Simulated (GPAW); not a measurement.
# A Zn chain with one S atom in line: converging a transmission

Aim: the cheapest settings that leave the conductance of a Zn chain with one S atom in line unchanged.

Main program and level: GPAW 26.7.0; GPAW LCAO, PAW setups; Landauer transmission from Green's functions with principal layers (ASE), zero bias.

## (1) The starting structure

The cell holds 13 atoms: 12 Zn and 1 S. Its edges and angles: a = 9.000 Å, b = 9.000 Å, c = 33.033 Å, α = 90.0°, β = 90.0°, γ = 90.0°. Regions: left lead, 6 atoms (6 Zn); channel, 1 atom (1 S); right lead, 6 atoms (6 Zn). Vacuum lies along a and b. The structure is stacked along c, and the current runs across the ab planes.

## (2) Base settings

All settings start at ordinary values; they are then varied in turn, with meshes following the cell where its length changes.

run.py reads:

```python
import json
import numpy as np
from ase import Atoms
from ase.transport.calculators import TransportCalculator
from gpaw import GPAW, FermiDirac
from gpaw.lcao.tools import get_lcao_hamiltonian
from scipy.linalg import eigh

# The junction with lead layers at both ends, along the third cell vector
device = Atoms(
    ['Zn', 'Zn', 'Zn', 'Zn', 'Zn', 'Zn', 'S', 'Zn', 'Zn', 'Zn', 'Zn', 'Zn', 'Zn'],
    positions=[
        [4.50000, 4.50000, 1.30000],
        [4.50000, 4.50000, 3.90000],
        [4.50000, 4.50000, 6.50000],
        [4.50000, 4.50000, 9.10000],
        [4.50000, 4.50000, 11.70000],
        [4.50000, 4.50000, 14.30000],
        [4.50000, 4.50000, 16.51630],
        [4.50000, 4.50000, 18.73260],
        [4.50000, 4.50000, 21.33260],
        [4.50000, 4.50000, 23.93260],
        [4.50000, 4.50000, 26.53260],
        [4.50000, 4.50000, 29.13260],
        [4.50000, 4.50000, 31.73260]],
    cell=[[9.0, 0.0, 0.0], [0.0, 9.0, 0.0], [0.0, 0.0, 33.0326]],
    pbc=True)

# One principal layer of the lead: the first 4 atoms of the device
lead = Atoms(
    ['Zn', 'Zn', 'Zn', 'Zn'],
    positions=[
        [4.50000, 4.50000, 1.30000],
        [4.50000, 4.50000, 3.90000],
        [4.50000, 4.50000, 6.50000],
        [4.50000, 4.50000, 9.10000]],
    cell=[[9.0, 0.0, 0.0], [0.0, 9.0, 0.0], [0.0, 0.0, 10.4]],
    pbc=True)

settings = dict(mode='lcao', basis='dzp', xc='PBE', h=0.2,
                occupations=FermiDirac(0.1), maxiter=250,
                mixer=dict(beta=0.1, nmaxold=8, weight=100.0),
                convergence=dict(density=0.0001))
energies = np.arange(-2, 2 + 1e-9, 0.05)
eta = 0.0001
n1, n2 = 1, 1
# k and -k transmit alike, so half of the mesh across the current serves
mesh = [(i, j) for i in range(n1) for j in range(n2) if (i, j) <= (-i % n1, -j % n2)]
weights = np.array([1 if (i, j) == (-i % n1, -j % n2) else 2 for i, j in mesh]) / (n1 * n2)

# [... helper functions left out ...]
fermi_lead = ground_state(lead, (1, 1, 11), 'lead.txt')
fermi_device = ground_state(device, (1, 1, 3), 'device.txt')
# [... loop over the mesh left out, but for ...]
        # Shift the lead onto the potential of the device's first layer
        shift = ((H[:, 0, 0] - H0[:, 0, 0]) / S0[0, 0]).real.mean()
# [...]
kT = 8.617333e-5 * 500
bias = [0.1, 0.2, 0.5, 1.0, 1.5, 2.0]
# [... integrals and printing left out ...]
```

On the command line:

```bash
$ OMP_NUM_THREADS=1 OPENBLAS_NUM_THREADS=2 python run.py
```

What it wrote:

```text
basis functions: device 265, principal layer 84
Fermi level: lead -1.7964 eV, device -2.1649 eV; lead shifted by 0.0448 eV
largest coupling past the next layer 2.45e-07 eV, largest misfit of the first layer 0.091 eV
  E-E_F (eV)   T (one spin)  channels
    -2.000    4.9742e-01    1.0000
    -1.950    4.9991e-01    1.0000
    -1.900    5.0234e-01    1.0000
    -1.850    5.0471e-01    1.0000
    -1.800    5.0700e-01    1.0000
    -1.750    5.0921e-01    1.0000
    -1.700    5.1135e-01    1.0000
    -1.650    5.1342e-01    1.0000
    -1.600    5.1540e-01    1.0000
    -1.550    5.1729e-01    1.0000
    -1.500    5.1909e-01    1.0000
    -1.450    5.2080e-01    1.0000
    -1.400    5.2241e-01    1.0000
    -1.350    5.2391e-01    1.0000
    -1.300    5.2529e-01    1.0000
    -1.250    5.2655e-01    1.0000
[...]
1.650    1.0629e+00    3.0000
     1.700    1.0814e+00    3.0000
     1.750    1.1002e+00    3.0000
     1.800    1.1192e+00    3.0000
     1.850    1.1386e+00    3.0000
     1.900    1.1584e+00    3.0000
     1.950    1.1787e+00    3.0000
     2.000    1.1996e+00    3.0000
conductance at 500 K: 0.33943 G0 a cell; thermopower 36.57 uV/K
current from the zero-bias T(E) at 0.1 V: 2.6101 uA
current from the zero-bias T(E) at 0.2 V: 5.1039 uA
current from the zero-bias T(E) at 0.5 V: 11.398 uA
current from the zero-bias T(E) at 1.0 V: 21.133 uA
current from the zero-bias T(E) at 1.5 V: 32.543 uA
current from the zero-bias T(E) at 2.0 V: 57.378 uA
```

Elapsed: 52 s, on 2 threads of Intel Xeon 6975P-C (Granite Rapids), shared host; peak memory 1.1 GiB.

This step gave:

```
conductance                                             : 0.3394 G₀
largest coupling past the next principal layer          : 2.45e-7 eV
largest misfit of the first principal layer             : 0.09139 eV
shift that aligns the lead                              : 0.04480 eV
basis functions of the junction                         : 265
basis functions of a principal layer                    : 84
transmission at the Fermi level (one spin)              : 0.3594
open channels of the lead at the Fermi level (one spin) : 1
```

One spin. Transmission, zone mean against energy, zero at the Fermi level:

energy (eV), transmission, zone mean and a bar:
```
    -2.00       0.50 ############
    -1.90       0.50 #############
    -1.80       0.51 #############
    -1.70       0.51 #############
    -1.55       0.52 #############
    -1.45       0.52 #############
    -1.35       0.52 #############
    -1.25       0.53 #############
    -1.15       0.53 #############
    -1.05       0.53 #############
    -0.90       0.53 #############
    -0.80       0.53 #############
    -0.70       0.53 #############
    -0.60       0.52 #############
    -0.50       0.52 #############
    -0.40       0.50 #############
    -0.25       0.48 ############
    -0.15       0.45 ###########
    -0.05       0.40 ##########
     0.00       0.36 #########
     0.05       0.31 ########
     0.15       0.13 ###
     0.25       0.00 
     0.40       0.00 
     0.50       0.00 
     0.60       0.01 
     0.70       0.01 
     0.80       0.97 ########################
     0.90       0.95 ########################
     1.05       0.93 #######################
     1.15       0.94 #######################
     1.25       0.95 ########################
     1.35       0.97 ########################
     1.45       0.99 #########################
     1.55       1.03 ##########################
     1.70       1.08 ###########################
     1.80       1.12 ############################
     1.90       1.16 #############################
     2.00       1.20 ##############################
```

Crossings of the lead's bands, unfolded to its shortest repeat. Table of open channels, zone mean by energy, zero at the Fermi level:

| energy (eV) | open channels, zone mean |
| --- | --- |
| -2.000 | 1 |
| -1.800 | 1 |
| -1.600 | 1 |
| -1.400 | 1 |
| -1.200 | 1 |
| -1.000 | 1 |
| -0.800 | 1 |
| -0.600 | 1 |
| -0.400 | 1 |
| -0.200 | 1 |
| 0.000 | 1 |
| 0.200 | 0 |
| 0.400 | 2 |
| 0.600 | 2 |
| 0.800 | 3 |
| 1.000 | 3 |
| 1.200 | 3 |
| 1.400 | 3 |
| 1.600 | 3 |
| 1.800 | 3 |
| 2.000 | 3 |

Not self-consistent under bias; the bias window is split evenly. Table of current through one cell, from the zero-bias transmission by bias:

| bias (V) | current through one cell, from the zero-bias transmission (μA) |
| --- | --- |
| 0.100 | 2.61 |
| 0.200 | 5.10 |
| 0.500 | 11.4 |
| 1.000 | 21.1 |
| 1.500 | 32.5 |
| 2.000 | 57.4 |

Couplings past the next layer reach 2.4e-7 eV, small enough to drop; the matrix elements of the cell's first layer differ from the bulk lead's by up to 0.091 eV. That layer keeps its own values in the calculation, and only beyond it is the lead taken as perfect. The Fermi levels of lead and junction count from different zeros of potential, one for each periodic cell; with both set to zero, the small remaining shift is what aligns them. By hand: G = 0.3394 × 77.48 μS = 26.3 μS, a resistance of 38.0 kΩ; at 0.1 V a linear junction would pass 2.63 μA, and the integral over the bias window gives 2.61 μA.

## (3) Energy step: de = 0.2

The thermal integrals interpolate T(E), so the step must resolve what lies within a few kT of the Fermi level.

Changes to run.py since step 2:

```diff
@@ -43,3 +43,3 @@
                 convergence=dict(density=0.0001))
-energies = np.arange(-2, 2 + 1e-9, 0.05)
+energies = np.arange(-2, 2 + 1e-9, 0.2)
 eta = 0.0001
```

What it wrote:

```text
basis functions: device 265, principal layer 84
Fermi level: lead -1.7964 eV, device -2.1649 eV; lead shifted by 0.0448 eV
largest coupling past the next layer 2.45e-07 eV, largest misfit of the first layer 0.091 eV
  E-E_F (eV)   T (one spin)  [channel counts left out]
    -2.000    4.9742e-01
    -1.800    5.0700e-01
    -1.600    5.1540e-01
    -1.400    5.2241e-01
    -1.200    5.2767e-01
    -1.000    5.3048e-01
    -0.800    5.2959e-01
    -0.600    5.2256e-01
    -0.400    5.0438e-01
    -0.200    4.6293e-01
    -0.000    3.5940e-01
     0.200    4.4327e-07
     0.400    1.5971e-03
     0.600    7.4645e-03
     0.800    9.7420e-01
     1.000    9.3603e-01
     1.200    9.4030e-01
     1.400    9.8013e-01
     1.600    1.0447e+00
     1.800    1.1192e+00
     2.000    1.1996e+00
conductance at 500 K: 0.22322 G0 a cell; thermopower 105.9 uV/K
current from the zero-bias T(E) at 0.1 V: 1.7185 uA
current from the zero-bias T(E) at 0.2 V: 3.4028 uA
current from the zero-bias T(E) at 0.5 V: 8.6197 uA
current from the zero-bias T(E) at 1.0 V: 18.244 uA
current from the zero-bias T(E) at 1.5 V: 30.585 uA
current from the zero-bias T(E) at 2.0 V: 56.49 uA
```

Elapsed: 48 s, on 2 threads; peak memory 1.1 GiB.

Numbers from this step:

```
conductance : 0.2232 G₀
```

One spin. The transmission, zone mean by energy, zero at the Fermi level:

| energy (eV) | transmission, zone mean |
| --- | --- |
| -2.00 | 0.497 |
| -1.80 | 0.507 |
| -1.60 | 0.515 |
| -1.40 | 0.522 |
| -1.20 | 0.528 |
| -1.00 | 0.530 |
| -0.80 | 0.530 |
| -0.60 | 0.523 |
| -0.40 | 0.504 |
| -0.20 | 0.463 |
| 0.00 | 0.359 |
| 0.20 | 4.4e-7 |
| 0.40 | 0.00160 |
| 0.60 | 0.00746 |
| 0.80 | 0.974 |
| 1.00 | 0.936 |
| 1.20 | 0.940 |
| 1.40 | 0.980 |
| 1.60 | 1.04 |
| 1.80 | 1.12 |
| 2.00 | 1.20 |

Not self-consistent under bias; the bias window is split evenly. Table of current through one cell, from the zero-bias transmission by bias:

| bias (V) | current through one cell, from the zero-bias transmission (μA) |
| --- | --- |
| 0.100 | 1.72 |
| 0.200 | 3.40 |
| 0.500 | 8.62 |
| 1.000 | 18.2 |
| 1.500 | 30.6 |
| 2.000 | 56.5 |

The conductance, 0.223 G₀, lies 34 % below that of the base run. At 0.2 eV T drops to or jumps from 4.4e-7 where the lead's channel count changes: a band edge of the lead lies in the thermal window, and enters the average.

## (4) Varying the energy step: de = 0.1

Changes to run.py since step 3:

```diff
@@ -43,3 +43,3 @@
                 convergence=dict(density=0.0001))
-energies = np.arange(-2, 2 + 1e-9, 0.2)
+energies = np.arange(-2, 2 + 1e-9, 0.1)
 eta = 0.0001
```

What it wrote:

```text
basis functions: device 265, principal layer 84
Fermi level: lead -1.7964 eV, device -2.1649 eV; lead shifted by 0.0448 eV
largest coupling past the next layer 2.45e-07 eV, largest misfit of the first layer 0.091 eV
  E-E_F (eV)   T (one spin)  [channel counts left out]
    -2.000    4.9742e-01
    -1.900    5.0234e-01
    -1.800    5.0700e-01
    -1.700    5.1135e-01
    -1.600    5.1540e-01
    -1.500    5.1909e-01
    -1.400    5.2241e-01
    -1.300    5.2529e-01
    -1.200    5.2767e-01
    -1.100    5.2944e-01
    -1.000    5.3048e-01
    -0.900    5.3061e-01
    -0.800    5.2959e-01
    -0.700    5.2707e-01
    -0.600    5.2256e-01
    -0.500    5.1536e-01
[...]
1.300    9.5623e-01
     1.400    9.8013e-01
     1.500    1.0103e+00
     1.600    1.0447e+00
     1.700    1.0814e+00
     1.800    1.1192e+00
     1.900    1.1584e+00
     2.000    1.1996e+00
conductance at 500 K: 0.32603 G0 a cell; thermopower 45.14 uV/K
current from the zero-bias T(E) at 0.1 V: 2.4973 uA
current from the zero-bias T(E) at 0.2 V: 4.8349 uA
current from the zero-bias T(E) at 0.5 V: 10.736 uA
current from the zero-bias T(E) at 1.0 V: 20.428 uA
current from the zero-bias T(E) at 1.5 V: 32.13 uA
current from the zero-bias T(E) at 2.0 V: 57.426 uA
```

It took 48 s on 2 threads; peak memory 1.1 GiB.

Numbers from this step:

| Property | Result |
| --- | --- |
| conductance | 0.3260 G₀ |

One spin. The transmission, zone mean by energy, zero at the Fermi level:

| energy (eV) | transmission, zone mean |
| --- | --- |
| -2.00 | 0.497 |
| -1.90 | 0.502 |
| -1.80 | 0.507 |
| -1.70 | 0.511 |
| -1.60 | 0.515 |
| -1.50 | 0.519 |
| -1.40 | 0.522 |
| -1.20 | 0.528 |
| -1.10 | 0.529 |
| -1.00 | 0.530 |
| -0.90 | 0.531 |
| -0.80 | 0.530 |
| -0.70 | 0.527 |
| -0.60 | 0.523 |
| -0.50 | 0.515 |
| -0.40 | 0.504 |
| -0.30 | 0.488 |
| -0.20 | 0.463 |
| -0.10 | 0.424 |
| 0.00 | 0.359 |
| 0.10 | 0.239 |
| 0.20 | 4.4e-7 |
| 0.30 | 5.1e-4 |
| 0.40 | 0.00160 |
| 0.50 | 0.00362 |
| 0.60 | 0.00746 |
| 0.70 | 0.0139 |
| 0.80 | 0.974 |
| 0.90 | 0.950 |
| 1.00 | 0.936 |
| 1.10 | 0.933 |
| 1.20 | 0.940 |
| 1.40 | 0.980 |
| 1.50 | 1.01 |
| 1.60 | 1.04 |
| 1.70 | 1.08 |
| 1.80 | 1.12 |
| 1.90 | 1.16 |
| 2.00 | 1.20 |

Not self-consistent under bias; the bias window is split evenly. Table of current through one cell, from the zero-bias transmission by bias:

| bias (V) | current through one cell, from the zero-bias transmission (μA) |
| --- | --- |
| 0.100 | 2.50 |
| 0.200 | 4.83 |
| 0.500 | 10.7 |
| 1.000 | 20.4 |
| 1.500 | 32.1 |
| 2.000 | 57.4 |

The conductance, 0.326 G₀, lies 3.9 % below that of the base run. At 0.2 eV T drops to or jumps from 4.4e-7 where the lead's channel count changes: a band edge of the lead lies in the thermal window, and enters the average.

## (5) Varying the energy step: de = 0.025

Changes to run.py since step 4:

```diff
@@ -43,3 +43,3 @@
                 convergence=dict(density=0.0001))
-energies = np.arange(-2, 2 + 1e-9, 0.1)
+energies = np.arange(-2, 2 + 1e-9, 0.025)
 eta = 0.0001
```

What it wrote:

```text
basis functions: device 265, principal layer 84
Fermi level: lead -1.7964 eV, device -2.1649 eV; lead shifted by 0.0448 eV
largest coupling past the next layer 2.45e-07 eV, largest misfit of the first layer 0.091 eV
  E-E_F (eV)   T (one spin)  channels
    -2.000    4.9742e-01    1.0000
    -1.975    4.9867e-01    1.0000
    -1.950    4.9991e-01    1.0000
[...]
1.975    1.1891e+00    3.0000
     2.000    1.1996e+00    3.0000
conductance at 500 K: 0.34191 G0 a cell; thermopower 35 uV/K
current from the zero-bias T(E) at 0.1 V: 2.631 uA
current from the zero-bias T(E) at 0.2 V: 5.1556 uA
current from the zero-bias T(E) at 0.5 V: 11.573 uA
current from the zero-bias T(E) at 1.0 V: 21.331 uA
current from the zero-bias T(E) at 1.5 V: 33.132 uA
current from the zero-bias T(E) at 2.0 V: 58.759 uA
```

Run time: 52 s. Hardware: 2 threads; peak memory 1.1 GiB.

The conductance, 0.342 G₀, lies 0.7 % above that of the base run.

## (6) Energy step: de = 0.0125

Changes to run.py since step 5:

```diff
@@ -43,3 +43,3 @@
                 convergence=dict(density=0.0001))
-energies = np.arange(-2, 2 + 1e-9, 0.025)
+energies = np.arange(-2, 2 + 1e-9, 0.0125)
 eta = 0.0001
```

What it wrote:

```text
basis functions: device 265, principal layer 84
Fermi level: lead -1.7964 eV, device -2.1649 eV; lead shifted by 0.0448 eV
largest coupling past the next layer 2.45e-07 eV, largest misfit of the first layer 0.091 eV
  E-E_F (eV)   T (one spin)  channels
    -2.000    4.9742e-01    1.0000
    -1.988    4.9805e-01    1.0000
    -1.975    4.9867e-01    1.0000
[...]
1.987    1.1943e+00    3.0000
     2.000    1.1996e+00    3.0000
conductance at 500 K: 0.34243 G0 a cell; thermopower 34.7 uV/K
current from the zero-bias T(E) at 0.1 V: 2.6354 uA
current from the zero-bias T(E) at 0.2 V: 5.1661 uA
current from the zero-bias T(E) at 0.5 V: 11.609 uA
current from the zero-bias T(E) at 1.0 V: 21.372 uA
current from the zero-bias T(E) at 1.5 V: 33.125 uA
current from the zero-bias T(E) at 2.0 V: 58.702 uA
```

It took 65 s on 2 threads; peak memory 1.1 GiB.

The conductance, 0.342 G₀, lies 0.9 % above that of the base run.

## (7) Convergence in the energy step

The runs and the base run on one axis.

This step: convergence of the conductance (GPAW 26.7.0).

Conductance against energy step:

| energy step (eV) | conductance (G₀) |
| --- | --- |
| 0.0125 | 0.342 |
| 0.0250 | 0.342 |
| 0.0500 | 0.339 |
| 0.1000 | 0.326 |
| 0.2000 | 0.223 |

## (8) Varying the density threshold: conv = 0.1

The Hamiltonian is taken from the last density. The density threshold is one of the tests that end the cycle; the energy must settle too, so a loose value may not be the test that decides.

This step: GPAW LCAO, PAW setups; Landauer transmission from Green's functions with principal layers (ASE), zero bias (GPAW 26.7.0).

Changes to run.py since step 6:

```diff
@@ -42,4 +42,4 @@
                 mixer=dict(beta=0.1, nmaxold=8, weight=100.0),
-                convergence=dict(density=0.0001))
-energies = np.arange(-2, 2 + 1e-9, 0.0125)
+                convergence=dict(density=0.1))
+energies = np.arange(-2, 2 + 1e-9, 0.05)
 eta = 0.0001
```

What it wrote:

```text
basis functions: device 265, principal layer 84
Fermi level: lead -1.7801 eV, device -2.1728 eV; lead shifted by 0.0103 eV
largest coupling past the next layer 2.45e-07 eV, largest misfit of the first layer 0.145 eV
  E-E_F (eV)   T (one spin)  [channel counts left out]
    -2.000    4.9967e-01
    -1.950    5.0219e-01
    -1.900    5.0460e-01
    -1.850    5.0689e-01
    -1.800    5.0906e-01
    -1.750    5.1110e-01
    -1.700    5.1303e-01
    -1.650    5.1483e-01
    -1.600    5.1654e-01
    -1.550    5.1814e-01
    -1.500    5.1965e-01
    -1.450    5.2109e-01
    -1.400    5.2246e-01
    -1.350    5.2377e-01
    -1.300    5.2504e-01
    -1.250    5.2627e-01
[...]
1.650    1.0472e+00
     1.700    1.0664e+00
     1.750    1.0860e+00
     1.800    1.1059e+00
     1.850    1.1263e+00
     1.900    1.1471e+00
     1.950    1.1684e+00
     2.000    1.1902e+00
conductance at 500 K: 0.36267 G0 a cell; thermopower 40.64 uV/K
current from the zero-bias T(E) at 0.1 V: 2.7825 uA
current from the zero-bias T(E) at 0.2 V: 5.4101 uA
current from the zero-bias T(E) at 0.5 V: 11.981 uA
current from the zero-bias T(E) at 1.0 V: 22.158 uA
current from the zero-bias T(E) at 1.5 V: 34.624 uA
current from the zero-bias T(E) at 2.0 V: 59.6 uA
```

Elapsed: 40 s, on 2 threads; peak memory 1.1 GiB.

This step gave:

```yaml
conductance: 0.3627 G₀
largest_misfit_of_the_first_principal_layer: 0.1454 eV
shift_that_aligns_the_lead: 0.01027 eV
transmission_at_the_fermi_level_one_spin: 0.3919
```

One spin. Transmission, zone mean against energy, zero at the Fermi level:

| energy (eV) | transmission, zone mean |
| --- | --- |
| -2.00 | 0.500 |
| -1.85 | 0.507 |
| -1.70 | 0.513 |
| -1.60 | 0.517 |
| -1.45 | 0.521 |
| -1.30 | 0.525 |
| -1.15 | 0.529 |
| -1.05 | 0.531 |
| -0.90 | 0.534 |
| -0.75 | 0.536 |
| -0.70 | 0.536 |
| -0.60 | 0.535 |
| -0.50 | 0.533 |
| -0.35 | 0.522 |
| -0.20 | 0.496 |
| -0.05 | 0.432 |
| 0.00 | 0.392 |
| 0.05 | 0.332 |
| 0.20 | 7.4e-8 |
| 0.35 | 5.5e-4 |
| 0.50 | 0.00297 |
| 0.60 | 0.00667 |
| 0.75 | 0.556 |
| 0.90 | 0.869 |
| 1.05 | 0.885 |
| 1.15 | 0.900 |
| 1.30 | 0.932 |
| 1.45 | 0.976 |
| 1.60 | 1.03 |
| 1.70 | 1.07 |
| 1.85 | 1.13 |
| 2.00 | 1.19 |

Not self-consistent under bias; the bias window is split evenly. The current through one cell, from the zero-bias transmission by bias:

| bias (V) | current through one cell, from the zero-bias transmission (μA) |
| --- | --- |
| 0.100 | 2.78 |
| 0.200 | 5.41 |
| 0.500 | 12.0 |
| 1.000 | 22.2 |
| 1.500 | 34.6 |
| 2.000 | 59.6 |

The conductance, 0.363 G₀, lies 6.8 % above that of the base run. At 0.2 eV T drops to or jumps from 7.4e-8 where the lead's channel count changes: a band edge of the lead lies in the thermal window, and enters the average.

(Part 1 of 4 ends here.)

[Logs are printed without paths, hosts, clocks, repeated set-up lines and the standing remarks that a program may print on its own settings, such as how far it seeks lower states.]

[Hosts, paths, dates, database ids (printed as entryN), source tags and the programs' standing remarks are cut or masked in the printed files.]
